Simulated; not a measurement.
**Collinear magnetic orders of 1 ML Co on Pd(111), hcp site, 4 substrate layers**

Wanted: the moments of 1 ML Co on Pd(111), hcp site, 4 substrate layers and the energy of each order that was tried.

Main program and level: unnamed code; PBEsol; plane-wave spin-polarised DFT, collinear, default PAW files, relaxation of atoms.

### Step 1. The starting structure

The cell holds 5 atoms: 4 Pd and 1 Co. Cell: a = 2.753 Å, b = 2.753 Å, c = 22.834 Å, α = 90.0°, β = 90.0°, γ = 120.0°. pseudomorphic film on a typed substrate lattice, hard-sphere layer spacings, unrelaxed, 14 A of vacuum. Vacuum lies along c.

### Step 2. A first, coarse relaxation

The atoms that the input leaves free are moved downhill until their forces fall under the threshold; the cell stays fixed.

input.yaml

```yaml
crystal:
  lattice:
    - [2.752767, 0.0, 0.0]
    - [-1.376383, 2.383966, 0.0]
    - [0.0, 0.0, 22.833802]
  atoms:
    - { symbol: Pd, position: [0.0, 0.0, 0.306563] }
    - { symbol: Pd, position: [0.666667, 0.333333, 0.404997] }
    - { symbol: Pd, position: [0.333333, 0.666667, 0.503431] }
    - { symbol: Pd, position: [0.0, 0.0, 0.601865] }
    - { symbol: Co, position: [0.333333, 0.666667, 0.693437], spin: 2.0 }
magnetization:
  spin_polarized: true
kpoints:
  mp_grid: { grid: [10, 10, 1] }
hamiltonian:
  xc: pbesol
scf:
  occupations: { method: fermi_dirac, width: 0.1 }
  lower_state_search: "off"
relax:
  adjacent_minimum: "off"
  f_tol: 0.05
  max_steps: 40
```

The run is started by

```
dft run input.yaml --threads 4 --pin off --max-ram 8192MiB --backend cpu --events-out ev --progress --plain --runs-dir out
```

Numbers of over 12 decimals in the logs are rounded to 6 here.

The log of the run:

```text
Warning: the atoms were moved onto the symmetric positions of the space group found under crystal.symmetry.tolerance 1.0e-5 (fractional; no operation is sought that the atoms, as they stand in a round, miss by more than twice it, and no atom is moved by as much as it), and the run uses the moved positions. Before a round's move an operation carried an atom to 3.30e-6 Å from where it should land, the largest such dist [...]
Engine: dft, aarch64-unknown-linux-gnu
Pseudopotentials: kind: paw
Pseudopotential: Pd, paw, valence charge 18, recommended cutoff 420 eV (normal), Pd.paw
Pseudopotential: Co, paw, valence charge 17, recommended cutoff 420 eV (normal), Co.paw
Functional definition: PBEsol
  exchange = pbesol_x
  correlation = pbesol_c
Crystal: 5 atoms, lattice volume = 149.847 Å³
Basis set: ecut = 420 eV, 2927 PW (Γ), exchange–correlation on 40×40×320 points (8 copies of the dense FFT grid, shifted against one another)
Bands: 55, of which v1, the nominal top of the filled ones, is band 45 counted from 1 (44 counted from 0)
Symmetry: 6 space group operations
Space group: P3m1 (ITA 156), of the structure as read, at distance tolerance 5.3e-5 Å
Magnetic group: BNS 156.49 (UNI 1279), of the structure as read, at distance tolerance 5.3e-5 Å
k-points: 14 of 100 (time reversal used)
Non-local potential: Pd, projectors of the file, l = 0: 2, l = 1: 2, l = 2: 2, l = 3: 1
Non-local potential: Co, projectors of the file, l = 0: 3, l = 1: 2, l = 2: 3, l = 3: 1
PAW form: soft (Blöchl's): semilocal exchange-correlation on the pseudo side does not see the compensation charge
PAW frozen core: Pd, regenerated for the run's functional, and the local potential with it (the file was generated under x = pbe(κ = 0.804, μ = 0.219515), c = pbe(β = 0.066725))
PAW frozen core: Co, regenerated for the run's functional, and the local potential with it (the file was generated under x = pbe(κ = 0.804, μ = 0.219515), c = pbe(β = 0.066725))
PAW one-centre angular grid: Pd, 590 points (default); XC on 64 Gauss nodes
PAW one-centre angular grid: Co, 590 points (default); XC on 64 Gauss nodes
Initial density: superposition of atomic densities (neutral atoms: chi_scale 0, normalization atom)
Starting moments: Σ|m| = 2 μB on 1 of 5 sites
Initial wavefunctions: pseudopotential atomic-orbital guess
Functional: x = pbesol(κ = 0.804, μ = 0.123457), c = pbesol(β = 0.046)
SCF iter   1: F=—  HF=-32734.661769 eV  |F-HF|=—  |Δ(HF+E_count)|=         —  Δρ=1.90e-1 (↑9.32e-2 ↓1.90e-1)  dr2=4.91e2  dr2_m=6.02e0  M=0.124 μB ∫|m|=0.185 μB  β_m=0.30  ethr=3.10e-3  ⟨swp⟩=8.4  Hψ=6472  notcnv=0  defer=4
preconditioner: auto → LDOS  [metal: Δε(μ)=0.011 eV  Ē_g=7.099 eV  σ=0.100 eV  W_gap=0.03  n_scr=18 (ndim 8)  ℏωp=21.2 eV  f_vac=0.476  D(μ)=6.95/eV (n_scr^D=74)]
spin=Collinear: LDOS preconditioning applied to the charge; magnetization (m = ρ↑ − ρ↓) channel mixes plain (no charge-response kernel on spin).
SCF iter   2: F=—  HF=-32722.947115 eV  |F-HF|=—  |Δ(HF+E_count)|=    1.17e1  Δρ=1.50e-1 (↑1.42e-1 ↓1.50e-1)  dr2=2.25e2  dr2_m=8.94e-2  M=1.621 μB ∫|m|=1.664 μB  β_m=1.00  ethr=3.10e-3  ⟨swp⟩=3.5  Hψ=3734  notcnv=0  defer=34
SCF iter   3: F=—  HF=-32718.969962 eV  |F-HF|=—  |Δ(HF+E_count)|=    3.98e0  Δρ=1.08e-1 (↑4.15e-2 ↓1.08e-1)  dr2=1.44e2  dr2_m=2.00e0  M=0.518 μB ∫|m|=0.633 μB  β_m=0.30  ethr=3.10e-3  ⟨swp⟩=3.0  Hψ=3792  notcnv=0  defer=32
SCF iter   4: F=—  HF=-32719.078757 eV  |F-HF|=—  |Δ(HF+E_count)|=   1.09e-1  Δρ=1.25e-1 (↑5.56e-2 ↓1.25e-1)  dr2=1.83e2  dr2_m=1.87e0  M=2.253 μB ∫|m|=2.276 μB  β_m=1.00  ethr=3.10e-3  ⟨swp⟩=3.2  Hψ=2837  notcnv=0  defer=42
SCF iter   5: F=—  HF=-32717.347860 eV  |F-HF|=—  |Δ(HF+E_count)|=    1.73e0  Δρ=3.59e-2 (↑1.28e-2 ↓3.59e-2)  dr2=1.56e1  dr2_m=3.11e-1  M=2.655 μB ∫|m|=2.709 μB  β_m=1.00  ethr=3.10e-3  ⟨swp⟩=2.2  Hψ=2491  notcnv=0  defer=42
[...]
SCF iter  18: F=—  HF=-32717.625283 eV  |F-HF|=—  |Δ(HF+E_count)|=   4.41e-4  Δρ=1.15e-3 (↑3.13e-4 ↓1.15e-3)  dr2=9.78e-3  dr2_m=4.98e-4  M=2.609 μB ∫|m|=2.810 μB  β_m=0.57  ethr=9.66e-7  ⟨swp⟩=1.1  Hψ=1490  notcnv=0  defer=48
SCF iter  19: F=—  HF=-32717.625687 eV  |F-HF|=—  |Δ(HF+E_count)|=   4.04e-4  Δρ=5.02e-4 (↑5.02e-4 ↓2.70e-4)  dr2=2.87e-3  dr2_m=4.35e-5  M=2.624 μB ∫|m|=2.831 μB  β_m=0.82  ethr=9.66e-7  ⟨swp⟩=2.0  Hψ=2411  notcnv=0  defer=48
SCF iter  20: F=—  HF=-32717.625909 eV  |F-HF|=—  |Δ(HF+E_count)|=   2.22e-4  Δρ=3.16e-4 (↑1.64e-4 ↓3.16e-4)  dr2=7.96e-5  dr2_m=5.66e-5  M=2.624 μB ∫|m|=2.832 μB  β_m=0.91  ethr=9.66e-7  ⟨swp⟩=1.8  Hψ=1818  notcnv=0  defer=48
SCF iter  21: F=—  HF=-32717.626001 eV  |F-HF|=—  |Δ(HF+E_count)|=   9.14e-5  Δρ=4.72e-4 (↑2.27e-4 ↓4.72e-4)  dr2=4.81e-4  dr2_m=3.71e-5  M=2.635 μB ∫|m|=2.844 μB  β_m=0.91  ethr=7.02e-8  ⟨swp⟩=5.1  Hψ=5489  notcnv=0
SCF iter  22: F=—  HF=-32717.625947 eV  |F-HF|=—  |Δ(HF+E_count)|=   5.32e-5  Δρ=1.13e-4 (↑8.01e-5 ↓1.13e-4)  dr2=1.46e-5  dr2_m=1.02e-5  M=2.635 μB ∫|m|=2.845 μB  β_m=0.96  ethr=7.02e-8  ⟨swp⟩=3.0  Hψ=5704  notcnv=0
SCF iter  23: F=—  HF=-32717.625964 eV  |F-HF|=—  |Δ(HF+E_count)|=   1.64e-5  Δρ=1.02e-4 (↑7.61e-5 ↓1.02e-4)  dr2=9.67e-5  dr2_m=4.05e-6  M=2.646 μB ∫|m|=2.857 μB  β_m=0.73  ethr=1.64e-8  ⟨swp⟩=4.0  Hψ=4740  notcnv=0  recentre
SCF iter  24: F=-32717.625954 eV  HF=-32717.625957 eV  |F-HF|=3.04e-6  |Δ(HF+E_count)|=   6.82e-6  Δρ=3.94e-5 (↑2.05e-5 ↓3.94e-5)  dr2=3.74e-6  dr2_m=8.72e-7  M=2.650 μB ∫|m|=2.862 μB  ethr=1.64e-8  ⟨swp⟩=2.0  Hψ=4835  notcnv=0
SCF 1 converged in 24 iterations: F = -32717.625954 eV  dr2 = 3.74e-6
[...]
relax step   1: F+E_penalty+E_count = -32717.62595392 eV  Δ(F+E_penalty+E_count) = +0.000e0 eV  max|allowed force component| = 7.574e-1 eV/Å  Δτ_max = 0.0000 Å  (24 SCF iters, dr2 threshold 6.25e-5 eV, accepted)
[...]
relax step   2: F+E_penalty+E_count = -32717.67559637 eV  Δ(F+E_penalty+E_count) = -4.964e-2 eV  max|allowed force component| = 1.506e-1 eV/Å  Δτ_max = 0.0885 Å  (8 SCF iters, dr2 threshold 3.59e-5 eV, accepted)
[...]
relax step   3: F+E_penalty+E_count = -32717.67739433 eV  Δ(F+E_penalty+E_count) = -1.798e-3 eV  max|allowed force component| = 1.665e-2 eV/Å  Δτ_max = 0.0121 Å  (10 SCF iters, accepted)
SCF converged after 10 iterations
Magnetization: 2.6706 μB (45.8353 up, 43.1647 down)
Absolute magnetization: 2.8686 μB (∫|ρ↑−ρ↓|, with the PAW one-centre terms)
Spin contamination: 0.2800 ħ² per cell (⟨S²⟩ above its minimum at these occupations)
Per-site moments (μB) at R_I (Å): [(0.034557, 1.133063), (0.066511, 1.132038), (0.155463, 1.132038), (0.387060, 1.040280), (2.090175, 1.040280)]
Free energy (F): -32717.677394 eV
Harris-Foulkes:  -32717.677394 eV  (|F-HF|=1.24e-8)
Internal energy: -32717.398290 eV  (E = F + TS)
E sigma→0 (E₀):  -32717.537842 eV
Entropy (-TS):   -0.279104 eV (-55.821 meV/atom)
Fermi energy:    6.476281 eV
--- Per-component energies (eV) ---
  E_band       = -1955.273231
  E_kinetic    = 2501.039837
  E_local      = -126687.652842  (includes V_loc(G=0)·N_el)
  E_nonlocal   = 1338.311976
  E_hartree    = 61872.897253
  E_xc         = -823.998945
  E_vxc        = -1043.169695  (∫ρ·V_xc dr)
  E_paw        = -16224.570569  (= ΣΔE_a)
  E_vpaw       = -1809.607230  (= ΣTr[D̂ρ^β])
  E_aug_tail   = 0.000967  (compensation charges beyond the density's cutoff)
  E_ewald      = 45305.175517
  E_core_change = 1.398516  (= ΣΔE_core)
  E_smearing   = -0.279104  (= −TS)
  E_closure    = -0.000000  (closes the sum)
  Σ components = -32717.677394   (vs F -32717.677394, Δ=0.00e0)
--- Forces (eV/Å), atoms counted from 1 ---
  atom   1  Pd    -0.00000000     0.00000000     0.01547072
  atom   2  Pd    -0.00000000     0.00000000    -0.00074306
  atom   3  Pd     0.00000000     0.00000000    -0.01539187
  atom   4  Pd     0.00000000     0.00000000    -0.01592662
  atom   5  Co    -0.00000000     0.00000000     0.01666711
  max |Σ_I F_I| component: 7.63e-5 eV/Å
--- Relaxed structure (3 steps of the walk, 3 accepted, 0 SCFs on fresh bases) ---
  F+E_penalty+E_count = -32717.67739433 eV   max|allowed force component| = 1.665e-2 eV/Å
  atoms:
    - { symbol: Pd, position: [-1.5044559623191063e-17, -3.676585180971498e-17, 0.307926] }
    - { symbol: Pd, position: [0.666667, 0.333333, 0.406041] }
    - { symbol: Pd, position: [0.333333, 0.666667, 0.504023] }
    - { symbol: Pd, position: [-1.5052895883700582e-17, -3.675751555223377e-17, 0.603275] }
    - { symbol: Co, position: [0.333333, 0.666667, 0.689028] }
```

Wall time 22 s (4 threads of Arm Neoverse V1, shared host); peak memory 0.56 GiB.

The steps of the relaxation:

```tsv
step	energy less that of the first step (eV)	largest force component (eV/Å)
1	0.0000	0.7574
2	-0.0496	0.1506
3	-0.0514	0.0167
```

Forces are held to the 6 operations that the run works with; a distortion that breaks them can't arise in this run.

The atoms that moved most (Å):

```tsv
atom	dx	dy	dz	length
Co5	0.000	0.000	-0.101	0.101
Pd4	0.000	0.000	0.032	0.032
Pd1	0.000	0.000	0.031	0.031
Pd2	0.000	0.000	0.024	0.024
Pd3	0.000	0.000	0.014	0.014
```

The relaxation ends 10 meV an atom lower, with a largest force component of 0.017 eV/Å.

### Step 3. Relaxing the structure

Starting from the last geometry, the atoms are relaxed further.

input.yaml, the sections that differ from step 2:

```yaml
crystal:
  lattice:
    - [2.75276691, -2.9e-07, 0.0]
    - [-1.37638321, 2.38396622, 0.0]
    - [0.0, 0.0, 22.833802]
  atoms:
    - { symbol: Pd, position: [0.0, 0.0, 0.30792613] }
    - { symbol: Pd, position: [0.66666667, 0.33333333, 0.40604104] }
    - { symbol: Pd, position: [0.33333333, 0.66666667, 0.50402253] }
    - { symbol: Pd, position: [0.0, 0.0, 0.60327516] }
    - { symbol: Co, position: [0.33333333, 0.66666667, 0.68902814], spin: 2.0 }
kpoints:
  mp_grid: { grid: [16, 16, 1] }
relax:
  adjacent_minimum: "off"
  f_tol: 0.01
  max_steps: 60
# magnetization, hamiltonian, scf: as in step 2
```

The log of the run:

```text
[...]
Crystal: 5 atoms, lattice volume = 149.847 Å³
Basis set: ecut = 420 eV, 2927 PW (Γ), exchange–correlation on 40×40×320 points (8 copies of the dense FFT grid, shifted against one another)
Bands: 55, of which v1, the nominal top of the filled ones, is band 45 counted from 1 (44 counted from 0)
Symmetry: 6 space group operations
[...]
k-points: 30 of 256 (time reversal used)
[...]
Starting moments: Σ|m| = 2 μB on 1 of 5 sites
[...]
SCF iter   1: F=—  HF=-32734.592350 eV  |F-HF|=—  |Δ(HF+E_count)|=         —  Δρ=1.90e-1 (↑9.30e-2 ↓1.90e-1)  dr2=4.91e2  dr2_m=6.02e0  M=0.116 μB ∫|m|=0.186 μB  β_m=0.30  ethr=3.10e-3  ⟨swp⟩=8.6  Hψ=14090  notcnv=0  defer=13
[...]
SCF iter  25: F=-32717.674949 eV  HF=-32717.674949 eV  |F-HF|=9.62e-7  |Δ(HF+E_count)|=   1.11e-6  Δρ=1.39e-5 (↑1.07e-5 ↓1.39e-5)  dr2=1.14e-6  dr2_m=1.14e-7  M=2.542 μB ∫|m|=2.767 μB  ethr=6.85e-10  ⟨swp⟩=2.0  Hψ=11898  notcnv=0
SCF 1 converged in 25 iterations: F = -32717.674949 eV  dr2 = 1.14e-6
[...]
relax step   1: F+E_penalty+E_count = -32717.67494852 eV  Δ(F+E_penalty+E_count) = +0.000e0 eV  max|allowed force component| = 4.465e-2 eV/Å  Δτ_max = 0.0000 Å  (25 SCF iters, dr2 threshold 2.50e-6 eV, accepted)
[...]
relax step   2: F+E_penalty+E_count = -32717.67512024 eV  Δ(F+E_penalty+E_count) = -1.717e-4 eV  max|allowed force component| = 1.298e-2 eV/Å  Δτ_max = 0.0081 Å  (9 SCF iters, dr2 threshold 1.25e-7 eV, accepted)
[...]
relax step   3: F+E_penalty+E_count = -32717.67515234 eV  Δ(F+E_penalty+E_count) = -3.210e-5 eV  max|allowed force component| = 1.001e-3 eV/Å  Δτ_max = 0.0031 Å  (9 SCF iters, accepted)
SCF converged after 9 iterations
Magnetization: 2.5435 μB (45.7718 up, 43.2282 down)
Absolute magnetization: 2.7687 μB (∫|ρ↑−ρ↓|, with the PAW one-centre terms)
[...]
Per-site moments (μB) at R_I (Å): [(0.024082, 1.131638), (0.056092, 1.130748), (0.135298, 1.130748), (0.347817, 1.042077), (2.063505, 1.042077)]
Free energy (F): -32717.675152 eV
[...]
Internal energy: -32717.398185 eV  (E = F + TS)
E sigma→0 (E₀):  -32717.536669 eV
Entropy (-TS):   -0.276967 eV (-55.393 meV/atom)
Fermi energy:    6.489963 eV
[...]
--- Forces (eV/Å), atoms counted from 1 ---
  atom   1  Pd     0.00000000     0.00000000    -0.00015904
  atom   2  Pd    -0.00000000     0.00000000    -0.00021217
  atom   3  Pd     0.00000000     0.00000000     0.00095540
  atom   4  Pd     0.00000000    -0.00000000    -0.00099595
  atom   5  Co     0.00000000     0.00000000     0.00043547
  max |Σ_I F_I| component: 2.37e-5 eV/Å
--- Relaxed structure (3 steps of the walk, 3 accepted, 0 SCFs on fresh bases) ---
  F+E_penalty+E_count = -32717.67515234 eV   max|allowed force component| = 1.001e-3 eV/Å
  atoms:
    - { symbol: Pd, position: [1.4841817397498702e-17, -5.173272048247558e-17, 0.308145] }
    - { symbol: Pd, position: [0.666667, 0.333333, 0.406075] }
    - { symbol: Pd, position: [0.333333, 0.666667, 0.503888] }
[...]
- { symbol: Co, position: [0.333333, 0.666667, 0.689092] }
```

Run time: 48 s. Hardware: 4 threads; peak memory 0.7 GiB; 3.1 min of CPU time.

The steps of the relaxation:

```tsv
step	energy less that of the first step (eV)	largest force component (eV/Å)
1	0.0000	0.0447
2	-0.0002	0.0130
3	-0.0002	0.0010
```

The run keeps the 6 symmetry operations that it works with, so distortions that break them were not tested.

Final coordinates:

```xyz
5
Lattice="2.7528 0.0000 0.0000 -1.3764 2.3840 0.0000 0.0000 0.0000 22.8338" Properties=species:S:1:pos:R:3
Pd    0.0000    0.0000    7.0361
Pd    1.3764    0.7947    9.2722
Pd    0.0000    1.5893   11.5057
Pd    0.0000    0.0000   13.7709
Co    0.0000    1.5893   15.7346
```

First to last step the energy falls by 0.000 eV; the largest move, 0.005 Å, is that of Pd1.

(Part 1 of 2 ends here.)

[Logs and program files are shortened in this print: banners, set-up blocks, solver, clock and traceback lines can be left out without a mark of their own.]

[Logs are printed without paths, hosts, clocks, repeated set-up lines and the standing remarks that a program may print on its own settings, such as how far it seeks lower states.]

[Hosts, paths, dates, database ids (printed as entryN), source tags and the programs' standing remarks are cut or masked in the printed files.]

[Where a cell is said to come from a database of computed structures, the database is the Materials Project.]
